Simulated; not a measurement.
# 3-layer 1T-ZrS2 (AB) in a perpendicular field, part 2 of 3

Aim: how the 3-layer 1T-ZrS2 (AB) screens a field along its normal, and what the field does to its bands. A positive field points along +c.

Plane-wave DFT, PBE-D3(BJ), built-in PAW.

So far. Step 2 (Relaxation): The lattice constant a goes from 3.680 to 3.643 Å.

### 3. Atoms held, field 0, start network

A sawtooth potential applies the field, turning back in the middle of the vacuum. With the dipole correction the typed value is the field outside the slab. The induced dipole is small, so the SCF threshold is tight.

The cell differs from the one that the last finished run ended in (c 61.952 → 33.059 Å).

input.yaml

```yaml
crystal:
  lattice:
    - [3.6431953444, 0.0, 0.0]
    - [-1.8215976722, 3.1550997192, 0.0]
    - [0.0, 0.0, 33.0585388752]
  atoms:
    - { symbol: S, position: [0.6666666667, 0.3333333333, 0.2722443371] }
    - { symbol: Zr, position: [0.0, 0.0, 0.3164248125] }
    - { symbol: S, position: [0.3333333333, 0.6666666667, 0.3604758412] }
    - { symbol: S, position: [0.0, 0.0, 0.4502968371] }
    - { symbol: Zr, position: [0.3333333333, 0.6666666667, 0.4943521248] }
    - { symbol: S, position: [0.6666666667, 0.3333333333, 0.5383675706] }
    - { symbol: S, position: [0.6666666667, 0.3333333333, 0.6395101641] }
    - { symbol: Zr, position: [0.0, 0.0, 0.6835470533] }
    - { symbol: S, position: [0.3333333333, 0.6666666667, 0.7277556629] }
kpoints:
  mp_grid: { grid: [18, 18, 1] }
  band_path:
    path: [[0, 0, 0], [0.5, 0, 0], [0.33333333, 0.33333333, 0], [0, 0, 0]]
    npoints: 16
hamiltonian:
  xc: pbe
  dispersion: d3bj
scf:
  occupations: { method: fermi_dirac, width: 0.02585 }
  convergence: { dr2_threshold: 1.0e-10 }
efield:
  axis: 3
  dipole_correction: true
  ramp_position: 0.97
  ramp_width: 0.06
  amplitude: 0
output:
  dos: { projected: true, e_range: [-6, 5] }
  write_potential: true
  write_density: true
  volumetric_format: npy
  elf: true
```

Started as:

```bash
$ dft run input.yaml --threads 4 --pin off --max-ram 8192MiB --backend cpu --events-out ev --progress --plain --runs-dir out
```

Numbers of over 12 decimals in the logs are rounded to 6 here.

Output:

```text
[...]
Crystal: 9 atoms, lattice volume = 379.996 Å³
Basis set: ecut = 420 eV, 7335 PW (Γ)
Bands: 45, of which v1, the nominal top of the filled ones, is band 36 counted from 1 (35 counted from 0)
Symmetry: 6 space group operations
[...]
k-points: 37 of 324 (time reversal used)
[...]
SCF iter   1: F=—  HF=-17980.576264 eV  |F-HF|=—  |Δ(HF+E_count)|=         —  Δρ=1.03e-3  dr2=1.12e-2  ethr=1.77e-3  p=0.003 e·Å  D=1.59e-3 V/Å  ΔV_dip=-0.05 eV  dr2_dipole=1.11e-4  V_vac-E_F(+/−)=5.76/5.82 eV  ⟨swp⟩=7.2  Hψ=7614  notcnv=0  defer=1
efield: sawtooth ramp at fractional position 0.9700 (set: `efield.ramp_position`, or a place that a band, a saddle search or an elastic batch's reference lends), width 0.0600; the density the first Hamiltonian is built on has a dipole p = 0.003 e·Å; the dipole correction subtracts the counter field D = 1.59e-3 V/Å, which shifts the + side's vacuum level by -0.05 eV against the − side's; the planar-averaged density in the ramp window peaks in size at 1.3e-5 e/Å³
[...]
SCF iter   2: F=—  HF=-17980.575223 eV  |F-HF|=—  |Δ(HF+E_count)|=   1.04e-3  Δρ=5.90e-4  dr2=1.81e-3  ethr=1.55e-5  p=0.001 e·Å  D=3.25e-4 V/Å  ΔV_dip=-0.01 eV  dr2_dipole=5.07e-6  V_vac-E_F(+/−)=5.86/5.87 eV  ⟨swp⟩=2.5  Hψ=3278  notcnv=0  defer=104
[...]
SCF iter  13: F=-17980.576145 eV  HF=-17980.576145 eV  |F-HF|=3.64e-12  |Δ(HF+E_count)|=  2.55e-11  Δρ=2.08e-8  dr2=2.29e-12  ethr=1.00e-12  p=0.000 e·Å  D=6.66e-5 V/Å  ΔV_dip=-0.00 eV  dr2_dipole=7.63e-16  V_vac-E_F(+/−)=5.93/5.93 eV  ⟨swp⟩=1.2  Hψ=3407  notcnv=0
SCF 1 converged in 13 iterations: F = -17980.576145 eV  dr2 = 2.29e-12
[...]
NSCF: frozen V_eff on 49 k-points
efield: sawtooth ramp at fractional position 0.9700 (kept from the solve that this one continues, or follows in the run), width 0.0600; the density the first Hamiltonian is built on has a dipole p = 0.000 e·Å; the dipole correction subtracts the counter field D = 6.66e-5 V/Å, which shifts the + side's vacuum level by -0.00 eV against the − side's; the planar-averaged density in the ramp window peaks in size at 2.9e-7 e/Å³
WARN: The output density's exchange-correlation potential varies sharply where the density is thin. Do not read a vacuum level from v_tot or v_xc, or from such a field of the output density. On a cell that repeats whose density bears no net charge and no dipole along the vacuum's axis use v_es (v_loc + v_h of the components); under efield.dipole_correction with no amplitude use v_es + v_field, which holds any externa [...]
SCF converged after 13 iterations
Free energy (F): -17980.576145 eV
[...]
Internal energy: -17980.576145 eV  (E = F + TS)
E sigma→0 (E₀):  -17980.576145 eV
Fermi energy:    1.254421 eV
Dipole field:    D = 0.000067 V/Å  (p = 0.000140 e·Å, saw-weighted, corrected)
Work function:   Φ+ = 5.9322 eV   Φ− = 5.9345 eV
Levels:          The Fermi level and band energies are counted from a zero that moves with the ramp; work functions are not
[...]
--- Band table (eV; the first three rows and the last of 37) ---
  k-point 0: bands = [... 32 lower, 0.7627, 0.7627, 0.8067, 0.8067, 2.4443, 2.4443, 2.4546, 2.4546, ... 5 higher]
  k-point 1: bands = [... 32 lower, 0.5930, 0.6256, 0.6621, 0.7074, 2.4849, 2.4995, 2.5189, 2.5590, ... 5 higher]
  k-point 2: bands = [... 32 lower, 0.3661, 0.4346, 0.4819, 0.7046, 2.4899, 2.5240, 2.5592, 2.8374, ... 5 higher]
  k-point 36: bands = [... 32 lower, -0.8354, -0.6334, -0.6321, -0.6166, 3.2010, 3.2167, 3.2270, 3.7850, ... 5 higher]
```

It took 36 s on 4 threads of Arm Neoverse V1, shared host; peak memory 1.1 GiB.

This step gave:

- dipole along the normal: 1.40e-4 e·Å
- gap along the path: 0.8987 eV
- smallest direct gap along the path: 1.590 eV
- ionisation energy, upper face: 6.380 eV
- electron affinity, upper face: 5.481 eV
- gap, the smaller of path and mesh: 0.8987 eV

Running mean over a fixed 2.8 Å (it still follows the layers) of the planar mean; the ramp of the sawtooth is left out. Electron's electrostatic potential energy less the Fermi level against z:

```csv
z (Å),electron's electrostatic potential energy less the Fermi level (eV)
4,5.93
5,5.93
6,5.91
7,5.25
8,1.64
9,-3.64
10,-8.18
11,-8.09
12,-3.17
13,0.997
14,0.582
15,-4.50
16,-8.34
17,-7.88
18,-2.41
19,1.96
20,1.79
21,-2.79
22,-8.00
23,-8.25
24,-4.04
25,1.38
26,5.13
27,5.90
28,5.93
29,5.93
```

The density of states has structure finer than the step of the table below, so its rows give means over 0.25 eV, whole bins alone (the curve runs from -6 to 2.02 eV). Peaks (eV: height): -3.680: 29.7, -3.460: 21.2, -3.080: 21.2, -2.970: 23.6, -2.860: 19.4, -2.440: 16.9, -2.140: 15.1.

Density of states against energy, zero at the Fermi level of the run, which the smearing sets inside the gap; means over each step:

```
energy (eV)  density of states (states/eV a cell)
      -5.25                                     0
      -5.00                                0.0503
      -4.75                                  2.18
      -4.50                                  4.36
      -4.25                                  7.31
      -4.00                                  7.49
      -3.75                                  13.0
      -3.50                                  11.3
      -3.25                                  7.20
      -3.00                                  16.4
      -2.75                                  12.7
      -2.50                                  10.6
      -2.25                                  6.83
      -2.00                                  6.46
      -1.75                                  9.42
      -1.50                                  11.2
      -1.25                                  7.97
      -1.00                                  4.87
      -0.75                                  2.94
      -0.50                                  1.45
      -0.25                                     0
       0.00                                     0
       0.25                                     0
       0.50                                 0.660
       0.75                                  2.68
       1.00                                  4.48
       1.25                                  7.58
       1.50                                  6.48
       1.75                                  5.04
```

Projected DOS per atom over height of the atomic layer and energy from the Fermi level. Layers: S Zr S S Zr S S Zr S from below.

Ten even steps from '_' (0.00 states/eV) to '@' (2.06 states/eV), each cell a mean:
```
__++____++____++__
..@@....%%....%%..
__**____**____**__
__::____::____--__
__________________
__________________
__________________
::__::::__::::__::
==__==--__--==__==
##..####..####..##
++..++**..++++..**
--::==++::----..==
##--++++--++++--##
@@%%%%%%##@@@@%%@@
++--==++==**==--==
%%++####==**##++%%
----====--====----
::::----------::::
__................
__________________
__________________
__________________
```
Columns: height of the atomic layer (Å) from 9 to 24.1 (not evenly spaced); rows upwards: energy from the Fermi level (eV) from -5.96 to 1.96.

The electronic bands at the labelled points (eV, zero at the Fermi level of the run, which the smearing sets inside the gap):

```
  point  band 33  band 34  band 35  band 36  band 37  band 38  band 39  band 40
      Γ    -0.49    -0.49    -0.45    -0.45     1.19     1.19     1.20     1.20
halfway    -1.29    -1.24    -0.95    -0.70     0.89     1.00     1.12     2.35
      M    -1.51    -1.42    -1.39    -1.35     0.45     0.63     0.79     2.97
halfway    -2.18    -1.93    -1.67    -1.47     1.20     1.34     1.47     2.83
      K    -2.09    -1.89    -1.89    -1.87     1.95     1.96     1.97     2.53
halfway    -1.96    -1.22    -0.98    -0.77     1.51     1.62     1.66     1.77
      Γ    -0.49    -0.49    -0.45    -0.45     1.19     1.19     1.20     1.20
```

ELF in the ca plane at fractional y = 0.000, with atoms of Zr and S within 0.2 Å of it. It is the smooth field of the valence electrons, not physical close to the nuclei.

Values, 6 rows by 16 columns, each cell a mean:
```
0.00 0.00 0.00 0.00 0.00 0.00 0.06 0.14 0.63 0.56 0.11 0.14 0.81 0.57 0.55 0.11
0.00 0.00 0.00 0.00 0.00 0.04 0.33 0.51 0.30 0.30 0.53 0.14 0.59 0.75 0.25 0.31
0.00 0.00 0.00 0.00 0.00 0.12 0.59 0.77 0.36 0.48 0.77 0.30 0.11 0.21 0.13 0.45
0.00 0.00 0.00 0.00 0.00 0.09 0.54 0.74 0.29 0.41 0.74 0.25 0.23 0.38 0.13 0.43
0.00 0.00 0.00 0.00 0.00 0.02 0.21 0.36 0.44 0.37 0.37 0.11 0.71 0.81 0.35 0.23
0.00 0.00 0.00 0.00 0.00 0.00 0.03 0.11 0.57 0.56 0.06 0.16 0.81 0.39 0.59 0.09
```
Columns run along c (16.0 Å, from fractional 0.05 to 0.54 of the cell), rows up along a (3.6 Å). Atoms in or near the plane, at fractional coordinates: Zr at (0.32, 0.00), S at (0.45, 0.00).

Electrostatic potential energy in the ca plane at fractional y = 0.000, with atoms of Zr and S within 0.2 Å of it. With pseudopotentials it is smooth inside the atoms' cores, unlike the true potential.

Ten even steps from '0' (-38 eV) to '9' (7 eV), each cell a mean:
```
99999999999999999999861000268999984010489999
99999999999999999999874101578999997323788899
99999999999999999999887656789999999877888888
99999999999999999999888888888999999998876788
99999999999999999998888888888899999998766678
99999999999999999998888888888899999998766778
99999999999999999999888777888999999988877788
99999999999999999999886323689999998646788889
99999999999999999999862000378999985101588999
99999999999999999999861000168999983020389999
```
Columns run along c (16.0 Å, from fractional 0.05 to 0.54 of the cell; values clipped at the 3rd and 97th percentile), rows up along a (3.6 Å). Atoms in or near the plane, at fractional coordinates: Zr at (0.32, 0.00), S at (0.45, 0.00).

Valence density in the ca plane at fractional y = 0.000, with atoms of Zr and S within 0.2 Å of it. It is the smooth field of the valence electrons, not physical close to the nuclei.

Values in e/Å³, 6 rows by 16 columns, each cell a mean:
```
0.0 0.0 0.0 0.0 0.0 0.0 0.0 0.2 2.6 1.9 0.1 0.1 0.6 0.9 0.4 0.1
0.0 0.0 0.0 0.0 0.0 0.0 0.1 0.2 0.5 0.4 0.2 0.1 0.2 0.5 0.2 0.2
0.0 0.0 0.0 0.0 0.0 0.0 0.1 0.4 0.2 0.2 0.3 0.1 0.1 0.1 0.3 0.4
0.0 0.0 0.0 0.0 0.0 0.0 0.1 0.3 0.2 0.2 0.3 0.1 0.1 0.2 0.3 0.3
0.0 0.0 0.0 0.0 0.0 0.0 0.0 0.2 1.1 0.8 0.1 0.0 0.4 0.7 0.3 0.1
0.0 0.0 0.0 0.0 0.0 0.0 0.0 0.2 2.9 2.3 0.1 0.1 0.7 0.8 0.4 0.1
```
Columns run along c (16.0 Å, from fractional 0.05 to 0.54 of the cell), rows up along a (3.6 Å). Atoms in or near the plane, at fractional coordinates: Zr at (0.32, 0.00), S at (0.45, 0.00).

The gap is 0.90 eV, with the valence edge 6.38 eV and the conduction edge 5.48 eV under the upper vacuum level.

### 4. Single point, field 0.05 V/Å

Changes to input.yaml since step 3:

```diff
@@ -31,5 +31,4 @@
   ramp_width: 0.06
-  amplitude: 0
+  amplitude: 0.05
 output:
-  dos: { projected: true, e_range: [-6, 5] }
   write_potential: true
@@ -37,2 +36 @@
   volumetric_format: npy
-  elf: true
```

Output:

```text
[...]
Crystal: 9 atoms, lattice volume = 379.996 Å³
Basis set: ecut = 420 eV, 7335 PW (Γ)
Bands: 45, of which v1, the nominal top of the filled ones, is band 36 counted from 1 (35 counted from 0)
Symmetry: 6 space group operations
[...]
k-points: 37 of 324 (time reversal used)
[...]
k-point 0: bands = [... 32 lower, 0.7532, 0.7532, 0.8287, 0.8287, 2.4102, 2.4102, 2.4457, 2.4457, ... 5 higher]
  k-point 1: bands = [... 32 lower, 0.5992, 0.6156, 0.6557, 0.7277, 2.4523, 2.4946, 2.5273, 2.5543, ... 5 higher]
  k-point 2: bands = [... 32 lower, 0.3481, 0.4329, 0.4995, 0.7033, 2.4611, 2.5317, 2.5782, 2.8079, ... 5 higher]
  k-point 36: bands = [... 32 lower, -0.7806, -0.6555, -0.6497, -0.6068, 3.1727, 3.1979, 3.2719, 3.7923, ... 5 higher]
[key lines of the parts left out:]
SCF converged after 15 iterations
Free energy (F): -17980.577320 eV
Fermi energy:    1.251876 eV
Dipole field:    D = 0.022307 V/Å  (p = 0.046844 e·Å, saw-weighted, corrected)
```

Run time: 36 s. Hardware: 4 threads; peak memory 1.1 GiB; 2.4 min of CPU time.

The dipole is 0.0468 e·Å, and the gap 0.858 eV.

### 5. Single point, field -0.05 V/Å

Changes to input.yaml since step 4:

```diff
@@ -31,3 +31,3 @@
   ramp_width: 0.06
-  amplitude: 0.05
+  amplitude: -0.05
 output:
```

Output:

```text
[...]
Crystal: 9 atoms, lattice volume = 379.996 Å³
Basis set: ecut = 420 eV, 7335 PW (Γ)
Bands: 45, of which v1, the nominal top of the filled ones, is band 36 counted from 1 (35 counted from 0)
Symmetry: 6 space group operations
[...]
k-points: 37 of 324 (time reversal used)
[...]
k-point 0: bands = [... 32 lower, 0.7459, 0.7459, 0.8423, 0.8423, 2.3997, 2.3997, 2.4483, 2.4483, ... 5 higher]
  k-point 1: bands = [... 32 lower, 0.5949, 0.6437, 0.6481, 0.7434, 2.4446, 2.4917, 2.5201, 2.5672, ... 5 higher]
  k-point 2: bands = [... 32 lower, 0.3523, 0.4135, 0.5185, 0.7115, 2.4648, 2.5085, 2.6016, 2.8041, ... 5 higher]
  k-point 36: bands = [... 32 lower, -0.8907, -0.6591, -0.6131, -0.5762, 3.1623, 3.2038, 3.2802, 3.7645, ... 5 higher]
[key lines of the parts left out:]
SCF converged after 14 iterations
Free energy (F): -17980.577305 eV
Fermi energy:    1.267213 eV
Dipole field:    D = -0.022174 V/Å  (p = -0.046566 e·Å, saw-weighted, corrected)
```

Elapsed: 36 s, on 4 threads; peak memory 1.1 GiB; 2.4 min of CPU time.

The dipole is -0.0466 e·Å, and the gap 0.867 eV.

### 6. Single point, field 0.1 V/Å

Changes to input.yaml since step 5:

```diff
@@ -29,5 +29,5 @@
   dipole_correction: true
-  ramp_position: 0.97
-  ramp_width: 0.06
-  amplitude: -0.05
+  ramp_position: 0.9622
+  ramp_width: 0.0756
+  amplitude: 0.1
 output:
```

Output:

```text
[...]
Crystal: 9 atoms, lattice volume = 379.996 Å³
Basis set: ecut = 420 eV, 7335 PW (Γ)
Bands: 45, of which v1, the nominal top of the filled ones, is band 36 counted from 1 (35 counted from 0)
Symmetry: 6 space group operations
[...]
k-points: 37 of 324 (time reversal used)
[...]
k-point 0: bands = [... 32 lower, 0.7394, 0.7394, 0.8770, 0.8770, 2.3567, 2.3567, 2.4424, 2.4424, ... 5 higher]
  k-point 1: bands = [... 32 lower, 0.6114, 0.6418, 0.6482, 0.7762, 2.4007, 2.4758, 2.4893, 2.5643, ... 5 higher]
  k-point 2: bands = [... 32 lower, 0.3108, 0.4188, 0.5483, 0.7078, 2.4157, 2.5210, 2.6318, 2.7587, ... 5 higher]
  k-point 36: bands = [... 32 lower, -0.7282, -0.6906, -0.6660, -0.5792, 3.1188, 3.1947, 3.3263, 3.7788, ... 5 higher]
[key lines of the parts left out:]
SCF converged after 15 iterations
Free energy (F): -17980.580830 eV
Fermi energy:    1.257296 eV
Dipole field:    D = 0.044558 V/Å  (p = 0.093571 e·Å, saw-weighted, corrected)
```

Wall time 37 s (4 threads); peak memory 1.1 GiB.

The dipole is 0.0936 e·Å, and the gap 0.781 eV.

### 7. Atoms held, field -0.1 V/Å

Changes to input.yaml since step 6:

```diff
@@ -31,3 +31,3 @@
   ramp_width: 0.0756
-  amplitude: 0.1
+  amplitude: -0.1
 output:
```

Output:

```text
[...]
Crystal: 9 atoms, lattice volume = 379.996 Å³
Basis set: ecut = 420 eV, 7335 PW (Γ)
Bands: 45, of which v1, the nominal top of the filled ones, is band 36 counted from 1 (35 counted from 0)
Symmetry: 6 space group operations
[...]
k-points: 37 of 324 (time reversal used)
[...]
k-point 0: bands = [... 32 lower, 0.7411, 0.7411, 0.8909, 0.8909, 2.3448, 2.3448, 2.4507, 2.4507, ... 5 higher]
  k-point 1: bands = [... 32 lower, 0.6170, 0.6395, 0.6846, 0.7917, 2.3897, 2.4654, 2.4949, 2.5702, ... 5 higher]
  k-point 2: bands = [... 32 lower, 0.3092, 0.4102, 0.5663, 0.7239, 2.4113, 2.5135, 2.6514, 2.7500, ... 5 higher]
  k-point 36: bands = [... 32 lower, -0.9444, -0.6838, -0.5928, -0.5345, 3.1074, 3.2064, 3.3335, 3.7355, ... 5 higher]
[key lines of the parts left out:]
SCF converged after 15 iterations
Free energy (F): -17980.580802 eV
Fermi energy:    1.281188 eV
Dipole field:    D = -0.044422 V/Å  (p = -0.093286 e·Å, saw-weighted, corrected)
```

Run time: 37 s. Hardware: 4 threads; peak memory 1.1 GiB.

The dipole is -0.0933 e·Å, and the gap 0.804 eV.

### 8. Single point, field 0.2 V/Å

Changes to input.yaml since step 7:

```diff
@@ -31,3 +31,3 @@
   ramp_width: 0.0756
-  amplitude: -0.1
+  amplitude: 0.2
 output:
```

Output:

```text
[...]
Crystal: 9 atoms, lattice volume = 379.996 Å³
Basis set: ecut = 420 eV, 7335 PW (Γ)
Bands: 45, of which v1, the nominal top of the filled ones, is band 36 counted from 1 (35 counted from 0)
Symmetry: 6 space group operations
[...]
k-points: 37 of 324 (time reversal used)
[...]
k-point 0: bands = [... 32 lower, 0.7270, 0.7270, 0.9817, 0.9817, 2.2483, 2.2483, 2.4368, 2.4368, ... 5 higher]
  k-point 1: bands = [... 32 lower, 0.6235, 0.6287, 0.7523, 0.8811, 2.2932, 2.3684, 2.4829, 2.5579, ... 5 higher]
  k-point 2: bands = [... 32 lower, 0.2409, 0.4045, 0.6537, 0.7334, 2.3124, 2.5109, 2.6525, 2.7391, ... 5 higher]
  k-point 36: bands = [... 32 lower, -0.7662, -0.6946, -0.6141, -0.5214, 3.0111, 3.1876, 3.4343, 3.6998, ... 5 higher]
[key lines of the parts left out:]
SCF converged after 15 iterations
Free energy (F): -17980.594863 eV
Fermi energy:    1.270506 eV
Dipole field:    D = 0.089093 V/Å  (p = 0.187095 e·Å, saw-weighted, corrected)
```

Elapsed: 38 s, on 4 threads; peak memory 1.1 GiB.

The dipole is 0.187 e·Å, and the gap 0.602 eV.

### 9. Single point, field -0.2 V/Å

Changes to input.yaml since step 8:

```diff
@@ -31,3 +31,3 @@
   ramp_width: 0.0756
-  amplitude: 0.2
+  amplitude: -0.2
 output:
```

Output:

```text
[...]
Crystal: 9 atoms, lattice volume = 379.996 Å³
Basis set: ecut = 420 eV, 7335 PW (Γ)
Bands: 45, of which v1, the nominal top of the filled ones, is band 36 counted from 1 (35 counted from 0)
Symmetry: 6 space group operations
[...]
k-points: 37 of 324 (time reversal used)
[...]
k-point 0: bands = [... 32 lower, 0.7428, 0.7428, 0.9944, 0.9944, 2.2351, 2.2351, 2.4548, 2.4548, ... 5 higher]
  k-point 1: bands = [... 32 lower, 0.6421, 0.6603, 0.7783, 0.8948, 2.2800, 2.3557, 2.4993, 2.5747, ... 5 higher]
  k-point 2: bands = [... 32 lower, 0.2565, 0.4141, 0.6689, 0.7628, 2.3023, 2.5198, 2.6405, 2.7556, ... 5 higher]
  k-point 36: bands = [... 32 lower, -0.8248, -0.7300, -0.5480, -0.4483, 2.9977, 3.2111, 3.4390, 3.6609, ... 5 higher]
[key lines of the parts left out:]
SCF converged after 15 iterations
Free energy (F): -17980.594804 eV
Fermi energy:    1.294979 eV
Dipole field:    D = -0.088945 V/Å  (p = -0.186784 e·Å, saw-weighted, corrected)
```

Run time: 38 s. Hardware: 4 threads; peak memory 1.1 GiB.

The dipole is -0.187 e·Å, and the gap 0.626 eV.

[end of part 2 of 3]

[Logs are printed without paths, hosts, clocks, repeated set-up lines and the standing remarks that a program may print on its own settings, such as how far it seeks lower states.]

[Hosts, paths, dates, database ids (printed as entryN), source tags and the programs' standing remarks are cut or masked in the printed files.]

[Maps of the electrostatic potential energy from the program leave out the sawtooth potential of an applied field or a dipole correction, so their vacuum need not be flat; planar profiles and work functions include it.]
